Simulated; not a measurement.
# GeSe2 monolayer (2H) under biaxial strain in the plane of the sheet

Aim: how do the optical modes of GeSe2 monolayer (2H) shift and split under this strain?

Method: DFT PBE, scalar-relativistic, plane waves, PAW; PAW set soft_1.

## Step 1: The starting structure

The cell holds 3 atoms: 1 Ge and 2 Se. Its edges and angles: a = 3.600 Å, b = 3.600 Å, c = 30.460 Å, α = 90.0°, β = 90.0°, γ = 120.0°. Vacuum lies along c. The height across the vacuum is the one that the program set for its solve, not the one typed.

## Step 2: Relaxation

The cell and atoms are relaxed, since residual forces and stress would shift the frequencies. The program lengthens the typed cell of 20.0 Å along the normal to 30.5 Å, as its cut-off of the electrostatics needs, and moves no atom.

File input.yaml:

```yaml
crystal:
  lattice:
    - [3.6, 0.0, 0.0]
    - [-1.8, 3.11769, 0.0]
    - [0.0, 0.0, 20.0]
  atoms:
    - { symbol: Ge, position: [0.333333, 0.666667, 0.5] }
    - { symbol: Se, position: [0.666667, 0.333333, 0.58325] }
    - { symbol: Se, position: [0.666667, 0.333333, 0.41675] }
  periodic: [true, true, false]
kpoints:
  mp_grid: { grid: [15, 15, 1] }
hamiltonian:
  xc: pbe
  pseudopotentials: { kind: paw, paw: { folder: soft_1 } }
scf:
  occupations: { method: gaussian, width: 0.1 }
output:
  forces: true
  stress: true
  eigenvalues: true
  write_density: true
  write_potential: true
  elf: true
  volumetric_format: npy
relax:
  adjacent_minimum: "off"
  f_tol: 0.005
  max_steps: 80
  cell: { stress_2d_tol: 0.02 }
```

Launch:

```console
$ dft run input.yaml --threads 4 --pin off --max-ram 16384MiB --backend cpu --events-out ev --progress --plain --runs-dir out
```

Numbers of over 12 decimals in the logs are rounded to 6 here.

What it wrote:

```text
Warning: crystal.periodic: the lattice vector that does not repeat stood 0.000° off the slab's normal, 20.000 Å along it as the deck builds it. The run solves the slab on a vector along the normal, 30.460 Å long, with every atom where it was (on the deck's vector they left 16.67 Å outside them, and the widest stretch free of ions among them is 1.67 Å). A fractional position that the run reports is one of the run's ce [...]
Warning: the atoms were moved onto the symmetric positions of the space group found under crystal.symmetry.tolerance 1.0e-5 (fractional; no operation is sought that the atoms, as they stand in a round, miss by more than twice it, and no atom is moved by as much as it), and the run uses the moved positions. Before a round's move an operation carried an atom to 4.80e-6 Å from where it should land, the largest such dist [...]
crystal.periodic: the lattice vector that does not repeat stood 0.000° off the slab's normal, 20.000 Å along it as the deck builds it. The run solves the slab on a vector along the normal, 30.460 Å long, with every atom where it was (on the deck's vector they left 16.67 Å outside them, and the widest stretch free of ions among them is 1.67 Å). A fractional position that the run reports is one of the run's cell, which [...]
Engine: dft, aarch64-unknown-linux-gnu
Pseudopotentials: kind: paw
Pseudopotential: Ge, paw, valence charge 14, recommended cutoff 420 eV (normal), soft_1/Ge.paw
Pseudopotential: Se, paw, valence charge 16, recommended cutoff 420 eV (normal), soft_1/Se.paw
Functional definition: PBE
  parameter kappa = 0.804
  parameter beta = 0.066725
  exchange = pbe_x(kappa = kappa, mu = beta*pi^2/3)
  correlation = pbe_c(beta = beta)
Crystal: 3 atoms, lattice volume = 341.873 Å³
Basis set: ecut = 420 eV, 6569 PW (Γ), exchange–correlation on 50×50×432 points (8 copies of the dense FFT grid, shifted against one another)
Bands: 28, of which v1, the nominal top of the filled ones, is band 23 counted from 1 (22 counted from 0)
Symmetry: 12 space group operations
Space group: P-6m2 (ITA 187), of the structure as read, at distance tolerance 7.0e-5 Å
k-points: 27 of 225 (time reversal used)
Non-local potential: Ge, projectors of the file, l = 0: 2, l = 1: 2, l = 2: 3, l = 3: 1
Non-local potential: Se, projectors of the file, l = 0: 2, l = 1: 2, l = 2: 3, l = 3: 1
PAW form: soft (Blöchl's): semilocal exchange-correlation on the pseudo side does not see the compensation charge
PAW one-centre angular grid: Ge, 590 points (default); XC on 64 Gauss nodes
PAW one-centre angular grid: Se, 590 points (default); XC on 64 Gauss nodes
Initial density: superposition of atomic densities (neutral atoms: chi_scale 0, normalization atom)
Initial wavefunctions: pseudopotential atomic-orbital guess
Functional: x = pbe(κ = 0.804, μ = 0.219515), c = pbe(β = 0.066725)
iter 1 solved again at ethr=1.39e-3 eV; its pass at ethr=3.10e-3 eV (dr2=6.40e-1 eV) is discarded
SCF iter   1: F=—  HF=-15232.809921 eV  |F-HF|=—  |Δ(HF+E_count)|=         —  Δρ=1.31e-2  dr2=6.43e-1  ethr=1.39e-3  ⟨swp⟩=1.6  Hψ=5492  notcnv=0
preconditioner: auto → LDOS  [metal: Δε(μ)=0.026 eV  Ē_g=9.621 eV  σ=0.100 eV  W_gap=0.15  n_scr=18 (ndim 8)  ℏωp=8.0 eV  f_vac=0.764  D(μ)=1.61/eV (n_scr^D=8)  β→1.0]
SCF iter   2: F=—  HF=-15232.691101 eV  |F-HF|=—  |Δ(HF+E_count)|=   1.19e-1  Δρ=4.21e-3  dr2=1.03e-1  ethr=1.39e-3  ⟨swp⟩=3.8  Hψ=1498  notcnv=0
SCF iter   3: F=—  HF=-15232.662524 eV  |F-HF|=—  |Δ(HF+E_count)|=   2.86e-2  Δρ=8.29e-4  dr2=4.23e-3  ethr=2.23e-4  ⟨swp⟩=3.3  Hψ=1830  notcnv=0  defer=13
SCF iter   4: F=—  HF=-15232.660624 eV  |F-HF|=—  |Δ(HF+E_count)|=   1.90e-3  Δρ=2.63e-4  dr2=2.59e-4  ethr=9.19e-6  ⟨swp⟩=2.8  Hψ=1355  notcnv=0  defer=13
SCF iter   5: F=—  HF=-15232.660461 eV  |F-HF|=—  |Δ(HF+E_count)|=   1.63e-4  Δρ=7.67e-5  dr2=1.72e-5  ethr=5.62e-7  ⟨swp⟩=3.2  Hψ=1399  notcnv=0  defer=13
SCF iter   6: F=—  HF=-15232.660528 eV  |F-HF|=—  |Δ(HF+E_count)|=   6.75e-5  Δρ=2.75e-5  dr2=4.49e-6  ethr=3.75e-8  ⟨swp⟩=3.3  Hψ=1512  notcnv=0  defer=13
SCF iter   7: F=—  HF=-15232.660530 eV  |F-HF|=—  |Δ(HF+E_count)|=   1.69e-6  Δρ=6.61e-6  dr2=1.58e-7  ethr=9.77e-9  ⟨swp⟩=3.8  Hψ=1603  notcnv=0  defer=13
iter 8 did not close the SCF: its close was put off until two iterations running show no level that it waits for move by more than its bar (scf_convergence_deferred on its scf_iter line)
SCF iter   8: F=-15232.660530 eV  HF=-15232.660530 eV  |F-HF|=1.84e-8  |Δ(HF+E_count)|=   7.79e-8  Δρ=1.27e-6  dr2=6.76e-9  ethr=2.17e-10  ⟨swp⟩=19.8  Hψ=6678  notcnv=0
iter 9 did not close the SCF: its close was put off until two iterations running show no level that it waits for move by more than its bar (scf_convergence_deferred on its scf_iter line)
SCF iter   9: F=-15232.660530 eV  HF=-15232.660530 eV  |F-HF|=1.81e-9  |Δ(HF+E_count)|=   2.05e-8  Δρ=2.65e-7  dr2=2.16e-10  ethr=1.47e-11  ⟨swp⟩=8.8  Hψ=5024  notcnv=0
SCF iter  10: F=-15232.660530 eV  HF=-15232.660530 eV  |F-HF|=7.46e-10  |Δ(HF+E_count)|=   1.57e-9  Δρ=8.26e-8  dr2=1.77e-11  ethr=1.00e-12  ⟨swp⟩=7.0  Hψ=4588  notcnv=0
SCF 1 converged in 10 iterations: F = -15232.660530 eV  dr2 = 1.77e-11
  greatest PAW one-centre occupation: 1.000 electrons in one spin orbital (limit 2), on the Se atom at site 1 (counted from 0), in its partial waves of l = 2
relax step   1: F+E_penalty+E_count = -15232.66053001 eV  Δ(F+E_penalty+E_count) = +0.000e0 eV  max|allowed force component| = 1.102e-1 eV/Å  Δτ_max = 0.0000 Å  P = -1.409 N/m  Ω = 341.873 Å³  fix = [c, alpha, beta]  reactions: c -0.000 N/m  (10 SCF iters, dr2 threshold 1.00e-7 eV, accepted)
Crystal: 3 atoms, lattice volume = 327.600 Å³
Basis set: ecut = 420 eV, 6347 PW (Γ), exchange–correlation on 50×50×432 points (8 copies of the dense FFT grid, shifted against one another)
Initial density: handed on by an earlier stage of this run
Initial wavefunctions: those handed on with the density
iter 1 solved again at ethr=2.42e-5 eV; its pass at ethr=3.10e-3 eV (dr2=1.11e-2 eV) is discarded
SCF iter   1: F=—  HF=-15232.663983 eV  |F-HF|=—  |Δ(HF+E_count)|=         —  Δρ=1.55e-3  dr2=1.22e-2  ethr=2.42e-5  ⟨swp⟩=3.0  Hψ=4782  notcnv=0
preconditioner: auto → LDOS  [metal: Δε(μ)=0.037 eV  Ē_g=9.458 eV  σ=0.100 eV  W_gap=0.21  n_scr=18 (ndim 8)  ℏωp=8.2 eV  f_vac=0.761  D(μ)=2.27/eV (n_scr^D=10)  β→1.0]
SCF iter   2: F=—  HF=-15232.661618 eV  |F-HF|=—  |Δ(HF+E_count)|=   2.36e-3  Δρ=9.23e-4  dr2=4.50e-3  ethr=2.42e-5  ⟨swp⟩=2.5  Hψ=1478  notcnv=0
[...]
iter 1 solved again at ethr=8.89e-6 eV; its pass at ethr=3.10e-3 eV (dr2=4.09e-3 eV) is discarded
SCF iter   1: F=—  HF=-15232.678548 eV  |F-HF|=—  |Δ(HF+E_count)|=         —  Δρ=1.04e-3  dr2=4.34e-3  ethr=8.89e-6  ⟨swp⟩=3.0  Hψ=4524  notcnv=0
preconditioner: auto → LDOS  [insulator: Δε(μ)=0.182 eV  Ē_g=9.489 eV  σ=0.100 eV  W_gap=0.80  n_scr=18 (ndim 8)  ℏωp=8.1 eV  f_vac=0.766  D(μ)=1.15/eV (n_scr^D=6)  ε∞_Penn≈1.7  β→1.0]
SCF iter   2: F=—  HF=-15232.678052 eV  |F-HF|=—  |Δ(HF+E_count)|=   4.96e-4  Δρ=5.74e-4  dr2=2.80e-3  ethr=8.89e-6  ⟨swp⟩=2.9  Hψ=1582  notcnv=0
SCF iter   3: F=—  HF=-15232.677425 eV  |F-HF|=—  |Δ(HF+E_count)|=   6.27e-4  Δρ=1.11e-4  dr2=1.24e-4  ethr=6.08e-6  ⟨swp⟩=3.3  Hψ=1443  notcnv=0
SCF iter   4: F=—  HF=-15232.677408 eV  |F-HF|=—  |Δ(HF+E_count)|=   1.70e-5  Δρ=2.64e-5  dr2=2.27e-6  ethr=2.70e-7  ⟨swp⟩=3.2  Hψ=1258  notcnv=0
SCF iter   5: F=—  HF=-15232.677461 eV  |F-HF|=—  |Δ(HF+E_count)|=   5.30e-5  Δρ=9.58e-6  dr2=2.95e-7  ethr=4.94e-9  ⟨swp⟩=3.0  Hψ=1357  notcnv=0
SCF iter   6: F=—  HF=-15232.677461 eV  |F-HF|=—  |Δ(HF+E_count)|=   8.24e-8  Δρ=2.91e-6  dr2=1.97e-8  ethr=6.40e-10  ⟨swp⟩=2.9  Hψ=1263  notcnv=0
SCF iter   7: F=—  HF=-15232.677461 eV  |F-HF|=—  |Δ(HF+E_count)|=   4.55e-8  Δρ=6.34e-7  dr2=1.51e-9  ethr=4.28e-11  ⟨swp⟩=3.4  Hψ=1579  notcnv=0
SCF iter   8: F=—  HF=-15232.677461 eV  |F-HF|=—  |Δ(HF+E_count)|=   2.19e-9  Δρ=1.29e-7  dr2=3.19e-11  ethr=3.28e-12  ⟨swp⟩=2.9  Hψ=1557  notcnv=0
SCF iter   9: F=-15232.677461 eV  HF=-15232.677461 eV  |F-HF|=3.64e-11  |Δ(HF+E_count)|=  6.22e-10  Δρ=2.67e-8  dr2=1.73e-12  ethr=1.00e-12  ⟨swp⟩=11.3  Hψ=4809  notcnv=0
SCF 3 converged in 9 iterations: F = -15232.677461 eV  dr2 = 1.73e-12
relax step   3: F+E_penalty+E_count = -15232.67746098 eV  Δ(F+E_penalty+E_count) = -1.693e-2 eV  max|allowed force component| = 4.911e-2 eV/Å  Δτ_max = 0.0217 Å  P = -0.746 N/m  Ω = 334.954 Å³  energy of the carried Pulay correction = +1.784e-4 eV  fix = [c, alpha, beta]  reactions: c -0.000 N/m  (9 SCF iters, accepted)
[...]
relax step   4: F+E_penalty+E_count = -15232.68160941 eV  Δ(F+E_penalty+E_count) = -4.148e-3 eV  max|allowed force component| = 3.048e-2 eV/Å  Δτ_max = 0.0020 Å  P = +0.212 N/m  Ω = 328.023 Å³  energy of the carried Pulay correction = +3.609e-4 eV  fix = [c, alpha, beta]  reactions: c +0.000 N/m  (6 SCF iters, dr2 threshold 3.00e-7 eV, accepted)
[...]
relax step   5: F+E_penalty+E_count = -15232.68192648 eV  Δ(F+E_penalty+E_count) = -3.171e-4 eV  max|allowed force component| = 2.265e-4 eV/Å  Δτ_max = 0.0019 Å  P = +0.020 N/m  Ω = 329.262 Å³  energy of the carried Pulay correction = +3.280e-4 eV  fix = [c, alpha, beta]  reactions: c +0.000 N/m  (4 SCF iters, dr2 threshold 6.35e-8 eV, accepted)
Basis set: ecut = 420 eV, 6371 PW (Γ), exchange–correlation on 48×48×432 points (8 copies of the dense FFT grid, shifted against one another)
Initial wavefunctions: pseudopotential atomic-orbital guess (no wavefunctions were taken with the density)
iter 1 solved again at ethr=2.68e-7 eV; its pass at ethr=3.10e-3 eV (dr2=1.23e-4 eV) is discarded
SCF iter   1: F=—  HF=-15232.681575 eV  |F-HF|=—  |Δ(HF+E_count)|=         —  Δρ=1.22e-5  dr2=1.64e-7  ethr=2.68e-7  ⟨swp⟩=5.2  Hψ=6887  notcnv=0
preconditioner: auto → LDOS  [insulator: Δε(μ)=0.164 eV  Ē_g=9.570 eV  σ=0.100 eV  W_gap=0.72  n_scr=18 (ndim 8)  ℏωp=8.2 eV  f_vac=0.765  D(μ)=1.00/eV (n_scr^D=6)  ε∞_Penn≈1.7  β→1.0]
SCF iter   2: F=—  HF=-15232.681607 eV  |F-HF|=—  |Δ(HF+E_count)|=   3.17e-5  Δρ=2.70e-6  dr2=5.75e-8  ethr=3.57e-10  ⟨swp⟩=4.0  Hψ=1912  notcnv=0
SCF iter   3: F=—  HF=-15232.681607 eV  |F-HF|=—  |Δ(HF+E_count)|=   1.67e-8  Δρ=1.47e-6  dr2=1.26e-8  ethr=1.25e-10  ⟨swp⟩=2.9  Hψ=1474  notcnv=0
SCF iter   4: F=—  HF=-15232.681607 eV  |F-HF|=—  |Δ(HF+E_count)|=   5.26e-9  Δρ=3.26e-7  dr2=8.67e-10  ethr=2.73e-11  ⟨swp⟩=3.7  Hψ=1722  notcnv=0
SCF iter   5: F=—  HF=-15232.681607 eV  |F-HF|=—  |Δ(HF+E_count)|=   1.36e-9  Δρ=7.01e-8  dr2=1.82e-11  ethr=1.89e-12  ⟨swp⟩=2.6  Hψ=1434  notcnv=0
SCF iter   6: F=-15232.681607 eV  HF=-15232.681607 eV  |F-HF|=2.24e-10  |Δ(HF+E_count)|=  2.26e-10  Δρ=1.74e-8  dr2=1.53e-12  ethr=1.00e-12  ⟨swp⟩=13.3  Hψ=4783  notcnv=0
SCF 6 converged in 6 iterations: F = -15232.681607 eV  dr2 = 1.53e-12
relax step   6: F+E_penalty+E_count = -15232.68160698 eV  Δ(F+E_penalty+E_count) = +3.195e-4 eV  max|allowed force component| = 1.596e-5 eV/Å  Δτ_max = 0.0000 Å  P = +0.019 N/m  Ω = 329.262 Å³  fix = [c, alpha, beta]  reactions: c +0.000 N/m  stress off target by 1.90e-2 N/m on what of the cell is left free  SCF on the basis re-selected at this cell (its energy is not comparable with the rows above)  (6 SCF iters)
basis re-selected at this cell: Δ(F+E_penalty+E_count) = +3.195e-4 eV, ΔP = -0.001 N/m vs the last step (what re-selecting the basis moved, of the pressure what is left beyond the Pulay correction that the steps carried, after the strain that the cell walked since its last selection, with what the two solves' SCF thresholds leave and, on support functions, any second-order correction that the steps lacked; it is no measure of the basis error at this ecutwfc). The dense FFT grid was sized anew with the basis: this SCF ran on 24×24×216 points, the steps before it on 25×25×216, so part of this shift can come from that change (see relax.cell in the input reference). [rest of the remark cut]
SCF converged after 6 iterations
Free energy (F): -15232.681607 eV
Harris-Foulkes:  -15232.681607 eV  (|F-HF|=2.24e-10)
Internal energy: -15232.676623 eV  (E = F + TS)
E sigma→0 (E₀):  -15232.679115 eV
Entropy (-TS):   -0.004984 eV (-1.661 meV/atom)
Fermi energy:    -5.561195 eV
--- Per-component energies (eV) ---
  E_band       = -1542.892112
  E_kinetic    = 311.526149
  E_local      = -111926.378375  (includes V_loc(G=0)·N_el)
  E_nonlocal   = -490.529923
  E_hartree    = 55737.207936
  E_xc         = -240.149657
  E_vxc        = -243.548678  (∫ρ·V_xc dr)
  E_paw        = -6273.761322  (= ΣΔE_a)
  E_vpaw       = -668.376572  (= ΣTr[D̂ρ^β])
  E_aug_tail   = -0.000722  (compensation charges beyond the density's cutoff)
  E_ewald      = 47649.409291
  E_smearing   = -0.004984  (= −TS)
  E_closure    = 0.000000  (closes the sum)
  Σ components = -15232.681607   (vs F -15232.681607, Δ=0.00e0)
--- Forces (eV/Å), atoms counted from 1 ---
  atom   1  Ge    -0.00000000    -0.00000000     0.00000000
  atom   2  Se    -0.00000000    -0.00000000    -0.00001596
  atom   3  Se    -0.00000000    -0.00000000     0.00001596
  max |Σ_I F_I| component: 8.21e-17 eV/Å
--- 2D stress c σ (N/m, compression-positive) ---
        0.019000      -0.000000       0.000000
        0.000000       0.019000       0.000000
        0.000000       0.000000       0.000000
  P = ½ c Tr σ = 0.0190 N/m
--- Band table (eV; the first three rows and the last of 27) ---
  k-point 0: bands = [... 19 lower, -6.0109, -6.0109, -5.0073, -5.0073, -4.9209, -1.6004 (-1.6004°), -1.6004 (-1.6004°), -1.4671, ... 1 higher]
  k-point 1: bands = [... 19 lower, -6.6541, -6.1275, -5.3852, -5.0661, -4.4949, -1.7907 (-1.7907°), -1.4833 (-1.4833°), -1.1867, ... 1 higher]
  k-point 2: bands = [... 19 lower, -7.6796, -6.4218, -6.1862, -5.2250, -4.1726, -2.1001, -1.2141 (-1.2141°), -0.6995, ... 1 higher]
  k-point 26: bands = [... 19 lower, -9.7516, -9.1680, -8.3334, -5.8946, -5.3361, -3.4114, -0.2875, 0.3995, ... 1 higher]
  ° read free of the cell's end (the report's vacuum.weakly_bound_levels)
--- Relaxed structure (5 steps of the walk, 4 accepted, 1 SCFs on fresh bases) ---
  F+E_penalty+E_count = -15232.68160698 eV   max|allowed force component| = 1.596e-5 eV/Å   (the final SCF, on the basis selected at the relaxed cell)
  cell:  # Å, volume = 329.2617 Å³
    - [3.532973, 0.0, 0.0]
    - [-1.766487, 3.059645, 0.0]
    - [0.0, 0.0, 30.46]
  atoms:
    - { symbol: Ge, position: [0.333333, 0.666667, 0.328299] }
    - { symbol: Se, position: [0.666667, 0.333333, 0.383671] }
    - { symbol: Se, position: [0.666667, 0.333333, 0.272928] }
```

Elapsed: 49 s, on 4 threads of Arm Neoverse V1, shared host; peak memory 0.75 GiB; 3.2 min of CPU time.

Relaxation path:

| step | energy less that of the first step (eV) | largest force component (eV/Å) | volume (Å³) |
| --- | --- | --- | --- |
| 1 | 0.0000 | 0.1102 | 341.87 |
| 2 | -0.0003 | 0.3988 | 327.60 |
| 3 | -0.0169 | 0.0491 | 334.95 |
| 4 | -0.0211 | 0.0305 | 328.02 |
| 5 | -0.0214 | 0.0002 | 329.26 |
| 6* | -0.0211 | 0.0000 | 329.26 |

Relaxation steps marked * repeat the geometry before them on a plane-wave basis chosen anew for their cell, so energy and pressure can jump there. Relaxation step 2 was tried and not accepted.

Forces are held to the 12 operations that the run works with; a distortion that breaks them can't arise in this run.

| cell as run | before | after | change |
| --- | --- | --- | --- |
| a (Å) | 3.600 | 3.533 | -1.9 % |
| b (Å) | 3.600 | 3.533 | -1.9 % |

The atoms that moved most (Å, along periodic axes as changes of fractional coordinates times the final cell, across vacuum about the mean position):

| atom | dx | dy | dz | length |
| --- | --- | --- | --- | --- |
| Se2 | 0.000 | 0.000 | 0.022 | 0.022 |
| Se3 | 0.000 | 0.000 | -0.022 | 0.022 |

Final coordinates:

```xyz
3
Lattice="3.5330 0.0000 0.0000 -1.7665 3.0596 0.0000 0.0000 0.0000 30.4600" Properties=species:S:1:pos:R:3
Ge    0.0000    2.0398   10.0000
Se    1.7665    1.0199   11.6866
Se    1.7665    1.0199    8.3134
```

This step gave:

| Item | Value |
| --- | --- |
| gap on the k-mesh | 0 eV |
| area per atom | 3.603 Å² |

Valence density in the ac plane at fractional y = 0.333, with atoms of Se within 0.2 Å of it. It is the smooth field of the valence electrons, not physical close to the nuclei.

Ten steps, logarithmic in the rise over the least value, from '_' (0 e/Å³) to '@' (24 e/Å³), each cell a mean:
```
____________________________
____________________________
____________________________
____________________________
____________________________
____________________________
____________________________
____________________________
____________________________
____________________________
____________________________
____________________________
____________________________
________________......______
..______....::++%%@@@@**--::
............::::--====::::..
..............::::----::::..
..______....::++%%@@@@**--::
______________..........____
____________________________
____________________________
____________________________
____________________________
____________________________
```
Columns run along a (3.5 Å), rows up along c (30.5 Å). Atoms in or near the plane, at fractional coordinates: Se at (0.67, 0.38), Se at (0.67, 0.27).

Electrostatic potential energy in the ac plane at fractional y = 0.333, with atoms of Se within 0.2 Å of it. With pseudopotentials it is smooth inside the atoms' cores, unlike the true potential.

Values in eV, 24 rows by 14 columns, each cell a mean:
```
  0   0   0   0   0   0   0   0   0   0   0   0   0   0
  0   0   0   0   0   0   0   0   0   0   0   0   0   0
  0   0   0   0   0   0   0   0   0   0   0   0   0   0
  0   0   0   0   0   0   0   0   0   0   0   0   0   0
  0   0   0   0   0   0   0   0   0   0   0   0   0   0
  0   0   0   0   0   0   0   0   0   0   0   0   0   0
  0   0   0   0   0   0   0   0   0   0   0   0   0   0
  0   0   0   0   0   0   0   0   0   0   0   0   0   0
  0   0   0   0   0   0   0   0   0   0   0   0   0   0
  0   0   0   0   0   0   0   0   0   0   0   0   0   0
  0   0   0   0   0   0   0   0   0   0   0   0   0   0
  0   0   0   0   0   0   0   0   0   0   0   0   0   0
  0   0   0   0   0   0   0   0   0   0   0   0   0   0
 -1   0   0   0  -1  -1  -1  -2  -3  -4  -3  -3  -2  -1
 -5  -3  -2  -2  -4  -8 -16 -17 -10  -7  -8 -15 -18 -12
 -6  -7  -8  -7  -7  -7  -8 -11 -11 -11 -11 -11 -10  -7
 -7  -8  -8  -8  -7  -6  -7 -10 -11 -11 -11 -10  -8  -7
 -5  -3  -2  -2  -4  -9 -16 -18 -10  -6  -8 -15 -18 -13
 -1  -1   0   0  -1  -1  -2  -3  -4  -5  -5  -4  -3  -2
  0   0   0   0   0   0   0   0   0   0   0   0   0   0
  0   0   0   0   0   0   0   0   0   0   0   0   0   0
  0   0   0   0   0   0   0   0   0   0   0   0   0   0
  0   0   0   0   0   0   0   0   0   0   0   0   0   0
  0   0   0   0   0   0   0   0   0   0   0   0   0   0
```
Columns run along a (3.5 Å; values clipped at the 3rd and 97th percentile), rows up along c (30.5 Å). Atoms in or near the plane, at fractional coordinates: Se at (0.67, 0.38), Se at (0.67, 0.27).

ELF in the ac plane at fractional y = 0.333, with atoms of Se within 0.2 Å of it. It is the smooth field of the valence electrons, not physical close to the nuclei.

Ten even steps from '0' (0.00) to '9' (0.78), each cell a mean:
```
00000000000000
00000000000000
00000000000000
00000000000000
00000000000000
00000000000000
00000000000000
00000000000000
00000000000000
00000000000000
00000000000000
00000000000000
00000000111000
20002468899875
73125899655899
54445666656676
54445666555666
73126998645899
31002578999986
00000001111100
00000000000000
00000000000000
00000000000000
00000000000000
```
Columns run along a (3.5 Å), rows up along c (30.5 Å). Atoms in or near the plane, at fractional coordinates: Se at (0.67, 0.38), Se at (0.67, 0.27).

(Part 1 of 3 ends here.)

[Logs are printed without paths, hosts, clocks, repeated set-up lines and the standing remarks that a program may print on its own settings, such as how far it seeks lower states.]

[Hosts, paths, dates, database ids (printed as entryN), source tags and the programs' standing remarks are cut or masked in the printed files.]
